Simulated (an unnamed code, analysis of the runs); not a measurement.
# Conductance against length: (CH2)3 chain with thiolate ends, between Au (111) faces with adatoms, and longer members, part 3 of 4

Aim: the decay constant of the conductance with molecular length.

unnamed code; DFT PBE, plane waves, PAW; relaxation of a junction, electrodes held but for their tips (the session's first sound run).

So far, conductance of the junction (G₀): step 3 (transmission, 85 atoms, molecule alkane C3, thiolate ends …) 0.0883.

### Step 5. Relaxing the junction, 91 atoms, molecule alkane C5, thiolate ends, units 5

This step: DFT PBE, plane waves, PAW; relaxation of a junction, electrodes held but for their tips (unnamed code).

System of this step: (CH2)5 chain with thiolate ends, between Au (111) faces with adatoms. The cell holds 91 atoms: 74 Au, 2 S, 5 C and 10 H. Its edges and angles: a = 8.825 Å, b = 8.825 Å, c = 31.819 Å, α = 90.0°, β = 90.0°, γ = 60.0°. Electrodes: Au (111) 3x3 face with an adatom; the apex atoms were set 10.540 Å apart; the free molecule is SCCCCCS. Regions: lower lead, 37 atoms (37 Au); bridge, 17 atoms (2 S, 5 C and 10 H); upper lead, 37 atoms (37 Au). The structure is stacked along c, and the current runs across the ab planes.

The bridge and the electrodes' tips relax, while 72 atoms stay at the lead's spacing, so that the ends still repeat as a lead.

input.yaml reads:

```yaml
crystal:
  lattice:
    - [8.8246926292, 0.0, 0.0]
    - [4.4123463146, 7.6424079975, 0.0]
    - [0.0, 0.0, 31.8192862502]
  atoms:
    - { symbol: Au, position: [0.722222222, 0.722222222, 0.0] }
    - { symbol: Au, position: [0.722222222, 0.055555556, 0.0] }
    - { symbol: Au, position: [0.722222222, 0.388888889, 0.0] }
    - { symbol: Au, position: [0.055555556, 0.722222222, 0.0] }
    - { symbol: Au, position: [0.055555556, 0.055555556, 0.0] }
    - { symbol: Au, position: [0.055555556, 0.388888889, 0.0] }
    - { symbol: Au, position: [0.388888889, 0.722222222, 0.0] }
    - { symbol: Au, position: [0.388888889, 0.055555556, 0.0] }
    - { symbol: Au, position: [0.388888889, 0.388888889, 0.0] }
    - { symbol: Au, position: [0.833333333, 0.833333333, 0.075481804] }
    - { symbol: Au, position: [0.833333333, 0.166666667, 0.075481804] }
    - { symbol: Au, position: [0.833333333, 0.5, 0.075481804] }
    - { symbol: Au, position: [0.166666667, 0.833333333, 0.075481804] }
    - { symbol: Au, position: [0.166666667, 0.166666667, 0.075481804] }
    - { symbol: Au, position: [0.166666667, 0.5, 0.075481804] }
    - { symbol: Au, position: [0.5, 0.833333333, 0.075481804] }
    - { symbol: Au, position: [0.5, 0.166666667, 0.075481804] }
    - { symbol: Au, position: [0.5, 0.5, 0.075481804] }
    - { symbol: Au, position: [0.944444444, 0.944444444, 0.150963607] }
    - { symbol: Au, position: [0.944444444, 0.277777778, 0.150963607] }
    - { symbol: Au, position: [0.944444444, 0.611111111, 0.150963607] }
    - { symbol: Au, position: [0.277777778, 0.944444444, 0.150963607] }
    - { symbol: Au, position: [0.277777778, 0.277777778, 0.150963607] }
    - { symbol: Au, position: [0.277777778, 0.611111111, 0.150963607] }
    - { symbol: Au, position: [0.611111111, 0.944444444, 0.150963607] }
    - { symbol: Au, position: [0.611111111, 0.277777778, 0.150963607] }
    - { symbol: Au, position: [0.611111111, 0.611111111, 0.150963607] }
    - { symbol: Au, position: [0.055555556, 0.055555556, 0.226445411] }
    - { symbol: Au, position: [0.055555556, 0.388888889, 0.226445411] }
    - { symbol: Au, position: [0.055555556, 0.722222222, 0.226445411] }
[... 55 atom lines left out ...]
    - { symbol: Au, position: [0.944444444, 0.611111111, 0.924518196] }
    - { symbol: Au, position: [0.944444444, 0.944444444, 0.924518196] }
    - { symbol: Au, position: [0.944444444, 0.277777778, 0.924518196] }
    - { symbol: Au, position: [0.277777778, 0.611111111, 0.924518196] }
    - { symbol: Au, position: [0.277777778, 0.944444444, 0.924518196] }
    - { symbol: Au, position: [0.277777778, 0.277777778, 0.924518196] }
kpoints:
  mp_grid: { grid: [2, 2, 1] }
scf:
  occupations: { method: fermi_dirac, width: 0.1 }
hamiltonian:
  xc: pbe
relax:
  constraints:
    - { sites: [0, 1, 2, 3, 4, 5, 6, 7, 8, 9, 10, 11, 12, 13, 14, 15, 16, 17, 18, 19, 20, 21, 22, 23, 24, 25, 26, 27, 28, 29, 30, 31, 32, 33, 34, 35, 55, 56, 57, 58, 59, 60, 61, 62, 63, 64, 65, 66, 67, 68, 69, 70, 71, 72, 73, 74, 75, 76, 77, 78, 79, 80, 81, 82, 83, 84, 85, 86, 87, 88, 89, 90] }
  f_tol: 0.05
  max_steps: 35
```

Run with:

```sh
dft run input.yaml --threads 16 --pin off --max-ram 61440MiB --backend cuda --events-out ev --progress --plain --runs-dir out --max-vram 78GiB
```

Numbers of over 12 decimals in the logs are rounded to 6 here.

Output:

```text
[...]
Crystal: 91 atoms, lattice volume = 2145.953 Å³
Basis set: ecut = 420 eV, 41981 PW (Γ), exchange–correlation on 120×120×432 points (8 copies of the dense FFT grid, shifted against one another)
Bands: 869, of which v1, the nominal top of the filled ones, is band 724 counted from 1 (723 counted from 0)
Symmetry: 1 space group operations
[...]
k-points: 4
[...]
- { symbol: H, position: [0.249976, 0.838137, 0.463617] }
    - { symbol: H, position: [0.429007, 0.639923, 0.481352] }
    - { symbol: H, position: [0.180657, 0.566995, 0.505278] }
    - { symbol: H, position: [0.042998, 0.796043, 0.503485] }
    - { symbol: H, position: [0.156620, 0.708223, 0.575050] }
    - { symbol: H, position: [0.253136, 0.826258, 0.553531] }
[...]
- { symbol: Au, position: [0.944444, 0.277778, 0.924518] }
    - { symbol: Au, position: [0.277777778, 0.611111, 0.924518] }
    - { symbol: Au, position: [0.277778, 0.944444, 0.924518] }
    - { symbol: Au, position: [0.277777778, 0.277778, 0.924518] }
```

Elapsed: 66 s, on 1 × NVIDIA GB200 with 16 threads of Arm Neoverse V2, shared host; peak memory 1.9 GiB.

Step by step (22 of 32):

```
step  energy less that of the first step (eV)  largest force component (eV/Å)
   1                                   0.0000                          0.6684
   2                                  -0.1172                          1.0704
   4                                  -0.2703                          0.3123
   5                                  -0.2895                          0.1327
   7                                  -0.3177                          0.2029
   8                                  -0.3273                          0.3351
  10                                  -0.3509                          0.2531
  11                                  -0.3577                          0.2614
  13                                  -0.3701                          0.0743
  14                                  -0.3748                          0.1004
  16                                  -0.3788                          0.0696
  17                                  -0.3804                          0.0561
  19                                  -0.3818                          0.0546
  20                                  -0.3825                          0.0378
  22                                  -0.3834                          0.0373
  23                                  -0.3840                          0.0488
  25                                  -0.3856                          0.0673
  26                                  -0.3864                          0.0696
  28                                  -0.3885                          0.1028
  29                                  -0.3895                          0.0764
  31                                  -0.3924                          0.0413
  32                                  -0.3924                          0.0413
```

The atoms that moved most (Å):

```
atom     dx     dy      dz  length
 H50  0.491  1.716   0.347   1.819
 H52  0.449  1.715   0.151   1.779
 H51  0.200  1.654   0.043   1.667
 C42  0.347  1.587   0.098   1.627
 H46  0.828  1.282   0.550   1.623
 H49  0.207  1.519  -0.134   1.539
 C41  0.386  1.482   0.118   1.536
 H53  0.396  1.396   0.142   1.459
```

The largest force component on a free atom ends at 0.041 eV/Å, under the limit of 0.05. The apex atoms end 10.66 Å apart, and their nearest bridge atoms lie at 2.27 Å (Au–S) and 2.26 Å (Au–S).

### Step 6. Transmission between the leads, 91 atoms, molecule alkane C5, thiolate ends, units 5

This step: DFT PBE, plane waves, PAW; transmission of a junction between electrodes (unnamed code).

The transmission is computed for this geometry in the same way.

input.yaml: that of step 5 with these lines changed.

```diff
@@ -44,3 +44,3 @@
 kpoints:
-  mp_grid: { grid: [2, 2, 1] }
+  mp_grid: { grid: [4, 4, 1] }
 scf:
@@ -49,6 +49,7 @@
   xc: pbe
-relax:
-  constraints:
-    - { sites: [0, 1, 2, 3, 4, 5, 6, 7, 8, 9, 10, 11, 12, 13, 14, 15, 16, 17, 18, 19, 20, 21, 22, 23, 24, 25, 26, 27, 28, 29, 30, 31, 32, 33, 34, 35, 55, 56, 57, 58, 59, 60, 61, 62, 63, 64, 65, 66, 67, 68, 69, 70, 71, 72, 73, 74, 75, 76, 77, 78, 79, 80, 81, 82, 83, 84, 85, 86, 87, 88, 89, 90] }
-  f_tol: 0.05
-  max_steps: 35
+output:
+  transmission: { leads: [[82, 0]], e_range: [-0.7, 0.7], de: 0.035, kmesh: [4, 4] }
+  dos: { projected: true, e_range: [-5, 4] }
+  write_potential: true
+  write_density: true
+  volumetric_format: npy
```

Atom lines that are left out differ too.

Output:

```text
[...]
Crystal: 91 atoms, lattice volume = 2145.953 Å³
Basis set: ecut = 420 eV, 41981 PW (Γ)
Bands: 869, of which v1, the nominal top of the filled ones, is band 724 counted from 1 (723 counted from 0)
Symmetry: 1 space group operations
[...]
k-points: 10 of 16 (time reversal used)
[...]
basis      : 595 plane waves across, 49 finite elements along
  points     : 10, standing for a mesh of 4 x 4
  on the GPU : 9 of these points; the CPU solved the others: they were too small for the GPU, or it had no memory for them, could not solve them or had refused or failed an earlier call
[...]
filled         : 4.7 meV over the level at which it is neutral
    channels       : 7.687500e0 a spin
[...]
junction   : crystal 0 to crystal 0, -0.50 to 28.91 Å
    transmission   : 1.338707e-3 a spin
[...]
resistance     : 5.7873e0 Ω µm² beyond half of each lead's own
[key lines of the parts left out:]
SCF converged after 10 iterations
```

Elapsed: 7.7 min, on 1 × NVIDIA GB200 with 16 threads; peak memory 18 GiB; 74 min of CPU time.

The conductance is 0.00150 G₀. The conductance is 0.017 times that of the last run that gave one. This chain holds gauche bonds, so it is not the stretched conformer. The lead's Hamiltonian steps by 21.7 meV, which the program lets pass, though it counts in the error estimate. The largest term of the program's error estimate is 288 %, from band edges of the leads and from resonances.

### Step 7. Conductance and thermopower from T(E), 91 atoms

This step: Landauer integrals over the computed T(E), interpolated linearly between its energies (analysis of the runs above).

The thermopower is 65.5 μV/K. The Lorenz ratio is 1.47, where the Wiedemann-Franz law gives 1. These values rest on a semilocal level alignment and on the mesh across the current. Moving the level by up to 0.1 eV either way gives 26 to 105 μV/K.

### Step 8. Relaxation of the scattering region, 97 atoms, molecule alkane C7, thiolate ends, units 7

This step: DFT PBE, plane waves, PAW; relaxation of a junction, electrodes held but for their tips (unnamed code).

System of this step: (CH2)7 chain with thiolate ends, between Au (111) faces with adatoms. The cell holds 97 atoms: 74 Au, 2 S, 7 C and 14 H. Its edges and angles: a = 8.825 Å, b = 8.825 Å, c = 33.810 Å, α = 90.0°, β = 90.0°, γ = 60.0°. Electrodes: Au (111) 3x3 face with an adatom; the apex atoms were set 12.530 Å apart; the free molecule is SCCCCCCCS. Regions: lower lead, 37 atoms (37 Au); bridge, 23 atoms (2 S, 7 C and 14 H); upper lead, 37 atoms (37 Au). The structure is stacked along c, and the current runs across the ab planes.

The bridge and the electrodes' tips relax, while 72 atoms stay at the lead's spacing, so that the ends still repeat as a lead.

input.yaml reads:

```yaml
crystal:
  lattice:
    - [8.8246926292, 0.0, 0.0]
    - [4.4123463146, 7.6424079975, 0.0]
    - [0.0, 0.0, 33.8100639579]
  atoms:
    - { symbol: Au, position: [0.722222222, 0.722222222, 0.0] }
    - { symbol: Au, position: [0.722222222, 0.055555556, 0.0] }
    - { symbol: Au, position: [0.722222222, 0.388888889, 0.0] }
    - { symbol: Au, position: [0.055555556, 0.722222222, 0.0] }
    - { symbol: Au, position: [0.055555556, 0.055555556, 0.0] }
    - { symbol: Au, position: [0.055555556, 0.388888889, 0.0] }
    - { symbol: Au, position: [0.388888889, 0.722222222, 0.0] }
    - { symbol: Au, position: [0.388888889, 0.055555556, 0.0] }
    - { symbol: Au, position: [0.388888889, 0.388888889, 0.0] }
    - { symbol: Au, position: [0.833333333, 0.833333333, 0.071037343] }
    - { symbol: Au, position: [0.833333333, 0.166666667, 0.071037343] }
    - { symbol: Au, position: [0.833333333, 0.5, 0.071037343] }
    - { symbol: Au, position: [0.166666667, 0.833333333, 0.071037343] }
    - { symbol: Au, position: [0.166666667, 0.166666667, 0.071037343] }
    - { symbol: Au, position: [0.166666667, 0.5, 0.071037343] }
    - { symbol: Au, position: [0.5, 0.833333333, 0.071037343] }
    - { symbol: Au, position: [0.5, 0.166666667, 0.071037343] }
    - { symbol: Au, position: [0.5, 0.5, 0.071037343] }
    - { symbol: Au, position: [0.944444444, 0.944444444, 0.142074687] }
    - { symbol: Au, position: [0.944444444, 0.277777778, 0.142074687] }
    - { symbol: Au, position: [0.944444444, 0.611111111, 0.142074687] }
    - { symbol: Au, position: [0.277777778, 0.944444444, 0.142074687] }
    - { symbol: Au, position: [0.277777778, 0.277777778, 0.142074687] }
    - { symbol: Au, position: [0.277777778, 0.611111111, 0.142074687] }
    - { symbol: Au, position: [0.611111111, 0.944444444, 0.142074687] }
    - { symbol: Au, position: [0.611111111, 0.277777778, 0.142074687] }
    - { symbol: Au, position: [0.611111111, 0.611111111, 0.142074687] }
    - { symbol: Au, position: [0.055555556, 0.055555556, 0.21311203] }
    - { symbol: Au, position: [0.055555556, 0.388888889, 0.21311203] }
    - { symbol: Au, position: [0.055555556, 0.722222222, 0.21311203] }
[... 61 atom lines left out ...]
    - { symbol: Au, position: [0.944444444, 0.611111111, 0.928962657] }
    - { symbol: Au, position: [0.944444444, 0.944444444, 0.928962657] }
    - { symbol: Au, position: [0.944444444, 0.277777778, 0.928962657] }
    - { symbol: Au, position: [0.277777778, 0.611111111, 0.928962657] }
    - { symbol: Au, position: [0.277777778, 0.944444444, 0.928962657] }
    - { symbol: Au, position: [0.277777778, 0.277777778, 0.928962657] }
kpoints:
  mp_grid: { grid: [2, 2, 1] }
scf:
  occupations: { method: fermi_dirac, width: 0.1 }
hamiltonian:
  xc: pbe
relax:
  constraints:
    - { sites: [0, 1, 2, 3, 4, 5, 6, 7, 8, 9, 10, 11, 12, 13, 14, 15, 16, 17, 18, 19, 20, 21, 22, 23, 24, 25, 26, 27, 28, 29, 30, 31, 32, 33, 34, 35, 61, 62, 63, 64, 65, 66, 67, 68, 69, 70, 71, 72, 73, 74, 75, 76, 77, 78, 79, 80, 81, 82, 83, 84, 85, 86, 87, 88, 89, 90, 91, 92, 93, 94, 95, 96] }
  f_tol: 0.05
  max_steps: 35
```

Output:

```text
[...]
Crystal: 97 atoms, lattice volume = 2280.215 Å³
Basis set: ecut = 420 eV, 44555 PW (Γ), exchange–correlation on 120×120×480 points (8 copies of the dense FFT grid, shifted against one another)
Bands: 876, of which v1, the nominal top of the filled ones, is band 730 counted from 1 (729 counted from 0)
Symmetry: 1 space group operations
[...]
k-points: 4
[...]
- { symbol: Au, position: [0.503281, 0.501541, 0.651320] }
    - { symbol: Au, position: [0.277777778, 0.277778, 0.715850627] }
    - { symbol: Au, position: [0.277777778, 0.611111, 0.715850627] }
    - { symbol: Au, position: [0.277778, 0.944444, 0.715850627] }
    - { symbol: Au, position: [0.611111111, 0.277778, 0.715850627] }
    - { symbol: Au, position: [0.611111111, 0.611111, 0.715850627] }
[...]
- { symbol: Au, position: [0.944444, 0.277778, 0.928963] }
    - { symbol: Au, position: [0.277777778, 0.611111, 0.928963] }
    - { symbol: Au, position: [0.277778, 0.944444, 0.928963] }
    - { symbol: Au, position: [0.277777778, 0.277778, 0.928963] }
```

Elapsed: 46 s, on 1 × NVIDIA GB200 with 16 threads; peak memory 2 GiB; 2.3 min of CPU time.

The steps of the relaxation (22 of 23):

```
step  energy less that of the first step (eV)  largest force component (eV/Å)
   1                                   0.0000                          0.7464
   2                                  -0.0944                          1.0383
   3                                  -0.2164                          0.2388
   4                                  -0.2668                          0.1967
   5                                  -0.3057                          0.1753
   6                                  -0.3323                          0.1989
   7                                  -0.3528                          0.2523
   8                                  -0.3688                          0.3319
   9                                  -0.3864                          0.2482
  10                                  -0.4019                          0.2929
  11                                  -0.4135                          0.2782
  13                                  -0.4296                          0.2339
  14                                  -0.4442                          0.0962
  15                                  -0.4465                          0.2188
  16                                  -0.4532                          0.0709
  17                                  -0.4557                          0.0065
  18                                  -0.4586                          0.0700
  19                                  -0.4595                          0.0766
  20                                  -0.4605                          0.0522
  21                                  -0.4612                          0.0126
  22                                  -0.4617                          0.0157
  23                                  -0.4622                          0.0277
```

The atoms that moved most (Å):

```
atom      dx      dy      dz  length
 S46   1.937   0.135  -1.010   2.189
 H59   0.159   1.922  -0.652   2.036
 H56  -0.503   1.734  -0.303   1.831
 H57   1.334   0.660  -0.727   1.657
 H55  -1.116   0.589   0.422   1.331
 C45   0.409   0.794  -0.335   0.954
 H58   0.722  -0.563   0.031   0.916
 C43  -0.396   0.824  -0.006   0.914
```

The largest force component on a free atom ends at 0.028 eV/Å, under the limit of 0.05. The apex atoms end 12.63 Å apart, and their nearest bridge atoms lie at 2.27 Å (Au–S) and 2.27 Å (Au–S).

### Step 9. Transmission, 97 atoms, molecule alkane C7, thiolate ends, units 7

This step: DFT PBE, plane waves, PAW; transmission of a junction between electrodes (unnamed code).

The transmission is computed for this geometry in the same way.

input.yaml: that of step 8 with these lines changed.

```diff
@@ -44,3 +44,3 @@
 kpoints:
-  mp_grid: { grid: [2, 2, 1] }
+  mp_grid: { grid: [4, 4, 1] }
 scf:
@@ -49,6 +49,7 @@
   xc: pbe
-relax:
-  constraints:
-    - { sites: [0, 1, 2, 3, 4, 5, 6, 7, 8, 9, 10, 11, 12, 13, 14, 15, 16, 17, 18, 19, 20, 21, 22, 23, 24, 25, 26, 27, 28, 29, 30, 31, 32, 33, 34, 35, 61, 62, 63, 64, 65, 66, 67, 68, 69, 70, 71, 72, 73, 74, 75, 76, 77, 78, 79, 80, 81, 82, 83, 84, 85, 86, 87, 88, 89, 90, 91, 92, 93, 94, 95, 96] }
-  f_tol: 0.05
-  max_steps: 35
+output:
+  transmission: { leads: [[88, 0]], e_range: [-0.7, 0.7], de: 0.035, kmesh: [4, 4] }
+  dos: { projected: true, e_range: [-5, 4] }
+  write_potential: true
+  write_density: true
+  volumetric_format: npy
```

Atom lines that are left out differ too.

Output:

```text
[...]
Crystal: 97 atoms, lattice volume = 2280.215 Å³
Basis set: ecut = 420 eV, 44555 PW (Γ)
Bands: 876, of which v1, the nominal top of the filled ones, is band 730 counted from 1 (729 counted from 0)
Symmetry: 1 space group operations
[...]
k-points: 10 of 16 (time reversal used)
[...]
transmission: 459 of 510 steps passed
[...]
SCF converged after 10 iterations
[...]
--- Transmission ---
  basis      : 595 plane waves across, 51 finite elements along
  points     : 10, standing for a mesh of 4 x 4
[...]
filled         : 4.6 meV over the level at which it is neutral
    channels       : 7.687500e0 a spin
[...]
junction   : crystal 0 to crystal 0, -0.50 to 30.91 Å
    transmission   : 6.394640e-5 a spin
[...]
resistance     : 1.2559e2 Ω µm² beyond half of each lead's own
```

Run time: 8.4 min. Hardware: 1 × NVIDIA GB200 with 16 threads; peak memory 19 GiB; 79 min of CPU time.

The conductance is 6.9e-5 G₀. The conductance is 0.046 times that of the last run that gave one. This chain holds gauche bonds, so it is not the stretched conformer. The lead's Hamiltonian steps by 22.5 meV, which the program lets pass, though it counts in the error estimate. The largest term of the program's error estimate is over 1000 %, from band edges of the leads and from resonances.

[end of part 3 of 4]

[Logs are printed without paths, hosts, clocks, repeated set-up lines and the standing remarks that a program may print on its own settings, such as how far it seeks lower states.]

[Hosts, paths, dates, database ids (printed as entryN), source tags and the programs' standing remarks are cut or masked in the printed files.]
